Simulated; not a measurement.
# LiH (001) on Cr(100): work function and capacitance, part 5 of 5

Wanted: Δφ, ε and EOT of LiH (001) on Cr(100).

Plane-wave DFT, PBEsol, built-in PAW.

So far, work function, upper face (eV): step 2 (the bare metal) 4.13; step 3 (7 atoms, units 1) 3.91; step 7 (9 atoms, units 2) 3.77; step 11 (11 atoms, units 3) 3.71; step 15 (15 atoms, units 5) 3.66.

### Step 16. Single point, 15 atoms, units 5, field 0.1 V/Å

input.yaml reads:

```yaml
crystal:
  lattice:
    - [2.88499567, 0.0, 0.0]
    - [0.0, 2.88499567, 0.0]
    - [0.0, 0.0, 34.7155193862]
  atoms:
    - { symbol: Cr, position: [0.0, 0.0, 0.2592500461] }
    - { symbol: Cr, position: [0.5, 0.5, 0.3006725819] }
    - { symbol: Cr, position: [0.0, 0.0, 0.3387766092] }
    - { symbol: Cr, position: [0.5, 0.5, 0.3813042054] }
    - { symbol: Cr, position: [0.0, 0.0, 0.415162985] }
    - { symbol: Li, position: [0.0, 0.0, 0.515849046] }
    - { symbol: H, position: [0.5, 0.5, 0.5152724057] }
    - { symbol: Li, position: [0.5, 0.5, 0.5718754407] }
    - { symbol: H, position: [0.0, 0.0, 0.5720239887] }
    - { symbol: Li, position: [0.0, 0.0, 0.6287422022] }
    - { symbol: H, position: [0.5, 0.5, 0.6287821547] }
    - { symbol: Li, position: [0.5, 0.5, 0.685613974] }
    - { symbol: H, position: [0.0, 0.0, 0.6854510857] }
    - { symbol: Li, position: [0.0, 0.0, 0.7410417358] }
    - { symbol: H, position: [0.5, 0.5, 0.7425307751] }
kpoints:
  mp_grid: { grid: [12, 12, 1] }
hamiltonian:
  xc: pbesol
scf:
  occupations: { method: fermi_dirac, width: 0.1 }
  convergence: { dr2_threshold: 1.0e-10 }
efield:
  axis: 3
  dipole_correction: true
  ramp_position: 0.97
  ramp_width: 0.06
  amplitude: 0.1
output:
  write_potential: true
  write_density: true
  volumetric_format: npy
```

Command:

```bash
$ dft run input.yaml --threads 4 --pin off --max-ram 6144MiB --backend cpu --events-out ev --progress --plain --runs-dir out
```

Numbers of over 12 decimals in the logs are rounded to 6 here.

Output:

```text
[...]
Crystal: 15 atoms, lattice volume = 288.944 Å³
Basis set: ecut = 420 eV, 5617 PW (Γ)
Bands: 60, of which v1, the nominal top of the filled ones, is band 45 counted from 1 (44 counted from 0)
Symmetry: 8 space group operations
[...]
k-points: 28 of 144
[...]
k-point 0: bands = [... 41 lower, 1.7258, 1.7258, 1.9346, 2.0456, 2.1572, 2.1572, 2.2040, 2.4354, ... 11 higher]
  k-point 1: bands = [... 41 lower, 1.6613, 1.7848, 1.9463, 1.9570, 2.1194, 2.3767, 2.3967, 2.6407, ... 11 higher]
  k-point 2: bands = [... 41 lower, 1.5191, 1.7166, 1.8233, 1.9047, 2.3512, 2.6090, 2.6775, 2.7006, ... 11 higher]
  k-point 27: bands = [... 41 lower, 1.7668, 1.9295, 2.9851, 3.1946, 3.3838, 3.4106, 3.4106, 3.6506, ... 11 higher]
[key lines of the parts left out:]
SCF converged after 22 iterations
Free energy (F): -17838.762354 eV
Fermi energy:    2.254277 eV
Dipole field:    D = 0.067961 V/Å  (p = 0.108521 e·Å, saw-weighted, corrected)
```

It took 26 s on 4 threads of Arm Neoverse V2, shared host; peak memory 0.98 GiB.

The dipole is 0.109 e·Å.

### Step 17. Single point, 15 atoms, units 5, field -0.1 V/Å

Edit input.yaml of step 16 so:

```diff
@@ -33,3 +33,3 @@
   ramp_width: 0.06
-  amplitude: 0.1
+  amplitude: -0.1
 output:
```

Output:

```text
[...]
Crystal: 15 atoms, lattice volume = 288.944 Å³
Basis set: ecut = 420 eV, 5617 PW (Γ)
Bands: 60, of which v1, the nominal top of the filled ones, is band 45 counted from 1 (44 counted from 0)
Symmetry: 8 space group operations
[...]
k-points: 28 of 144
[...]
k-point 0: bands = [... 41 lower, 1.8946, 1.8946, 2.1034, 2.2510, 2.3262, 2.3262, 2.3383, 2.6041, ... 11 higher]
  k-point 1: bands = [... 41 lower, 1.8299, 1.9571, 2.1155, 2.1248, 2.2939, 2.5453, 2.5605, 2.8105, ... 11 higher]
  k-point 2: bands = [... 41 lower, 1.6878, 1.8910, 1.9923, 2.0660, 2.5302, 2.7777, 2.8431, 2.8694, ... 11 higher]
  k-point 27: bands = [... 41 lower, 1.7616, 1.8811, 3.1545, 3.3633, 3.5529, 3.5792, 3.5792, 3.8197, ... 11 higher]
[key lines of the parts left out:]
SCF converged after 22 iterations
Free energy (F): -17838.757521 eV
Fermi energy:    2.423404 eV
Dipole field:    D = -0.037331 V/Å  (p = -0.059610 e·Å, saw-weighted, corrected)
```

Run time: 27 s. Hardware: 4 threads; peak memory 0.99 GiB; 1.7 min of CPU time.

The dipole is -0.0596 e·Å.

### Step 18. Response with the atoms held, 15 atoms, units 5

This step: plane-wave DFT, PBEsol, built-in PAW; a film on a metal in a field, atoms held.

Local field over the applied field, running mean. From the potentials at -0.1 and 0.1 V/Å; running mean over 1.438 and then 2.04 Å. Table of local field over applied field by z:

```
z (Å)  local field over applied field
    5                           0.967
    6                           0.850
    7                           0.527
    8                           0.131
    9                         -0.0266
   10                        -0.00550
   11                          4.8e-4
   12                         -7.8e-4
   13                         -3.0e-5
   14                         -0.0110
   15                          0.0156
   16                           0.108
   17                           0.131
   18                           0.119
   19                           0.142
   20                           0.167
   21                           0.179
   22                           0.190
   23                           0.196
   24                           0.198
   25                           0.185
   26                           0.262
   27                           0.567
   28                           0.868
   29                           0.976
   30                           0.997
```

From the metal's top layer to the film's top atom it is 11.4 Å, gap included. Seen from far outside, the potential is that of a bare conductor whose surface lies 0.57 Å under the top atom: the vacuum-equivalent thickness, 0.57 Å.

### Step 19. Work function against thickness

This step: plane-wave DFT, PBEsol, built-in PAW; work function against the film's thickness.

The runs are now put side by side.

The work function, upper face by units of the film:

```
units of the film  work function, upper face (eV)
             0.00                            4.13
             1.00                            3.91
             2.00                            3.77
             3.00                            3.71
             5.00                            3.66
```

The dipole along the normal by units of the film:

```
units of the film  dipole along the normal (e·Å)
             0.00                        0.00249
             1.00                         0.0126
             2.00                         0.0191
             3.00                         0.0218
             5.00                         0.0240
```

### Step 20. Capacitance series, atoms held

This step: plane-wave DFT, PBEsol, built-in PAW; capacitance of a film on a metal against thickness, atoms held.

Films in series add their inverse capacitances, so the voltage drop grows with thickness at the rate 1/ε.

This step gave:

```yaml
slope: 0.1881
eps_of_the_interior: 5.317
intercept_of_the_fit: -1.549 Å
```

Table of vacuum-equivalent thickness by film thickness:

```
film thickness (Å)  vacuum-equivalent thickness (Å)
              3.47                           -0.947
              5.44                           -0.471
              7.41                           -0.138
             11.36                            0.565
```

By hand, from the thinnest and the thickest film: slope = (0.565 − (-0.947)) / (11.365 − 3.472) = 0.192, so ε = 1/0.192 = 5.22.

### Step 21. A changed input

This step: plane-wave DFT, PBEsol, built-in PAW.

System of this step: 1 unit of LiH (001) on Cr(100). The cell holds 7 atoms: 5 Cr, 1 Li and 1 H. Its edges and angles: a = 2.885 Å, b = 2.885 Å, c = 26.556 Å, α = 90.0°, β = 90.0°, γ = 90.0°. Regions: metal, 5 atoms (5 Cr); film, 2 atoms (1 Li and 1 H). Vacuum lies along c.

An input spoilt on purpose, to show how the run answers: it repeats the earlier run at 0.1 V/Å, 1 unit with efield.ramp_width from 0.06 to 0.9, and scf.max_iter set to 60.

input.yaml reads:

```yaml
crystal:
  lattice:
    - [2.88499567, 0.0, 0.0]
    - [0.0, 2.88499567, 0.0]
    - [0.0, 0.0, 26.5555193862]
  atoms:
    - { symbol: Cr, position: [0.0, 0.0, 0.3389125955] }
    - { symbol: Cr, position: [0.5, 0.5, 0.3930634794] }
    - { symbol: Cr, position: [0.0, 0.0, 0.4428683555] }
    - { symbol: Cr, position: [0.5, 0.5, 0.4984580527] }
    - { symbol: Cr, position: [0.0, 0.0, 0.5427414996] }
    - { symbol: Li, position: [0.0, 0.0, 0.6720812974] }
    - { symbol: H, position: [0.5, 0.5, 0.6734749992] }
kpoints:
  mp_grid: { grid: [12, 12, 1] }
hamiltonian:
  xc: pbesol
scf:
  occupations: { method: fermi_dirac, width: 0.1 }
  convergence: { dr2_threshold: 1.0e-10 }
  max_iter: 60
efield:
  axis: 3
  dipole_correction: true
  ramp_position: 0.97
  ramp_width: 0.9
  amplitude: 0.1
output:
  write_potential: true
  write_density: true
  volumetric_format: npy
```

Output:

```text
Engine: dft, aarch64-unknown-linux-gnu
Pseudopotentials: kind: paw
Pseudopotential: Cr, paw, valence charge 14, recommended cutoff 420 eV (normal), Cr.paw
Pseudopotential: Li, paw, valence charge 3, recommended cutoff 420 eV (normal), Li.paw
Pseudopotential: H, paw, valence charge 1, recommended cutoff 420 eV (normal), H.paw
Functional definition: PBEsol
  exchange = pbesol_x
  correlation = pbesol_c
Crystal: 7 atoms, lattice volume = 221.027 Å³
Basis set: ecut = 420 eV, 4293 PW (Γ)
Bands: 45, of which v1, the nominal top of the filled ones, is band 37 counted from 1 (36 counted from 0)
Symmetry: 8 space group operations
Space group: P4mm (ITA 99), of the structure as read, at distance tolerance 6.0e-5 Å
k-points: 28 of 144
Non-local potential: Cr, projectors of the file, l = 0: 3, l = 1: 2, l = 2: 3, l = 3: 1
Non-local potential: Li, projectors of the file, l = 0: 3, l = 1: 2, l = 2: 1
Non-local potential: H, projectors of the file, l = 0: 2, l = 1: 1
PAW form: soft (Blöchl's): semilocal exchange-correlation on the pseudo side does not see the compensation charge
PAW frozen core: Cr, regenerated for the run's functional, and the local potential with it (the file was generated under x = pbe(κ = 0.804, μ = 0.219515), c = pbe(β = 0.066725))
PAW one-centre angular grid: Cr, 590 points (default); XC on 64 Gauss nodes
PAW one-centre angular grid: Li, 110 points (default); XC on 64 Gauss nodes
PAW one-centre angular grid: H, 110 points (default); XC on 64 Gauss nodes
Initial density: superposition of atomic densities (neutral atoms: chi_scale 0, normalization atom, screened)
Initial wavefunctions: pseudopotential atomic-orbital guess
Functional: x = pbesol(κ = 0.804, μ = 0.123457), c = pbesol(β = 0.046)
Error: efield: ion 0 (Cr) at fractional coordinate 0.3389 along the field axis lies inside the sawtooth ramp with 2 of the planes that the density is read on at each end, [0.9589, 0.8811] — the ramp must sit in vacuum (an ion there feels the fictitious reversed slope); set or move the ramp (efield.ramp_position / ramp_width) or move the geometry
```

Wall time 0.2 s (4 threads); peak memory 0.35 GiB.

The program refused the input before any cycle.

The program's message: “Error: efield: ion 0 (Cr) at fractional coordinate 0.3389 along the field axis lies inside the sawtooth ramp with 2 of the planes that the density is read on at each end, [0.9589, 0.8811] — the ramp m …”

The fault put into the input: a ramp so wide that it reaches the atoms.

### Step 22. A changed input: efield.ramp_width = 0.04

Another changed input: it repeats the earlier run at 0.1 V/Å, 1 unit with efield.ramp_width from 0.06 to 0.04.

Edit input.yaml of step 21 so:

```diff
@@ -20,3 +20,2 @@
   convergence: { dr2_threshold: 1.0e-10 }
-  max_iter: 60
 efield:
@@ -25,3 +24,3 @@
   ramp_position: 0.97
-  ramp_width: 0.9
+  ramp_width: 0.04
   amplitude: 0.1
```

Output:

```text
[...]
Crystal: 7 atoms, lattice volume = 221.027 Å³
Basis set: ecut = 420 eV, 4293 PW (Γ)
Bands: 45, of which v1, the nominal top of the filled ones, is band 37 counted from 1 (36 counted from 0)
Symmetry: 8 space group operations
[...]
k-points: 28 of 144
[...]
SCF iter   1: F=—  HF=-16972.129847 eV  |F-HF|=—  |Δ(HF+E_count)|=         —  Δρ=1.47e-1  dr2=1.24e2  ethr=3.10e-3  p=0.055 e·Å  D=4.53e-2 V/Å  ΔV_dip=-1.20 eV  dr2_dipole=1.48e1  V_vac-E_F(+/−)=6.44/5.20 eV  ⟨swp⟩=9.9  Hψ=6029  notcnv=0
[...]
SCF iter  19: F=-16960.708215 eV  HF=-16960.708215 eV  |F-HF|=4.37e-11  |Δ(HF+E_count)|=  1.09e-10  Δρ=6.35e-8  dr2=1.42e-11  ethr=1.00e-12  p=0.067 e·Å  D=5.51e-2 V/Å  ΔV_dip=-1.46 eV  dr2_dipole=1.87e-12  V_vac-E_F(+/−)=4.54/3.55 eV  ⟨swp⟩=1.2  Hψ=2677  notcnv=0
SCF 1 converged in 19 iterations: F = -16960.708215 eV  dr2 = 1.42e-11
[...]
SCF converged after 19 iterations
Free energy (F): -16960.708215 eV
[...]
Internal energy: -16960.431683 eV  (E = F + TS)
E sigma→0 (E₀):  -16960.569949 eV
Entropy (-TS):   -0.276532 eV (-39.505 meV/atom)
Fermi energy:    2.551450 eV
Dipole field:    D = 0.055139 V/Å  (p = 0.067351 e·Å, saw-weighted, corrected)
Work function:   not extracted (applied field tilts the vacuum); planar V_es + V_field profile in the machine report
[...]
--- Band table (eV; the first three rows and the last of 28) ---
  k-point 0: bands = [... 33 lower, 2.0233, 2.0233, 2.2321, 2.2771, 2.3438, 2.4553, 2.4553, 2.7323, ... 4 higher]
  k-point 1: bands = [... 33 lower, 1.9587, 2.0810, 2.1914, 2.2445, 2.3535, 2.6418, 2.6738, 2.9334, ... 4 higher]
  k-point 2: bands = [... 33 lower, 1.8165, 2.0082, 2.1213, 2.1577, 2.6394, 2.9062, 2.9393, 2.9979, ... 4 higher]
  k-point 27: bands = [... 33 lower, 1.5830, 2.6807, 3.2846, 3.4919, 3.6818, 3.7126, 3.7126, 3.9470, ... 4 higher]
```

Run time: 13 s. Hardware: 4 threads; peak memory 0.71 GiB; 48 s of CPU time.

This step gave:

* energy at zero smearing: -16960.5699 eV
* dipole along the normal: 0.06735 e·Å

```
                     quantity  this run  earlier run  difference
dipole along the normal (e·Å)   0.06735      0.06735      8.3e-7
```

The dipole moves by under 0.5 % or 5e-5 e·Å.

### Step 23. Summary of results

```yaml
work_function_of_the_strained_metal: 4.13 eV
work_function_with_1_unit: 3.91 eV
work_function_with_2_units: 3.77 eV
work_function_with_3_units: 3.71 eV
work_function_with_5_units: 3.66 eV
electronic_eps_of_the_film: 5.32
vacuum_equivalent_thickness_5_units_atoms_held: 0.565 Å
```

What this shows: The thickest film changes the work function by -0.47 eV, to 3.66 eV, and the film's electronic ε comes to 5.32. The change is set by the first layers and then levels off. A fall is what compression of the metal's electron tail, or electrons passing from film to metal, would give. Each further ångström of film adds 0.19 Å of vacuum-equivalent thickness with the atoms held. The intercept, -1.5 Å, holds the interface and the free surface together; it counts up to the top atom, and the screening charge reaches about an ångström beyond that. Film thickness counts from the metal's top layer to the film's top atom, and the fit includes the thinnest film, which has no interior. There is no dispersion term, so a weakly bound film may sit too far out, which weakens the change of the work function. The metal is strained by 0.17 % against its tabulated lattice to fit the film, and one registry was run. The main runs have no spin polarisation; a magnetic state could lie lower and would change these results.

[Logs are printed without paths, hosts, clocks, repeated set-up lines and the standing remarks that a program may print on its own settings, such as how far it seeks lower states.]

[Hosts, paths, dates, database ids (printed as entryN), source tags and the programs' standing remarks are cut or masked in the printed files.]

[Maps of the electrostatic potential energy from the program leave out the sawtooth potential of an applied field or a dipole correction, so their vacuum need not be flat; planar profiles and work functions include it.]
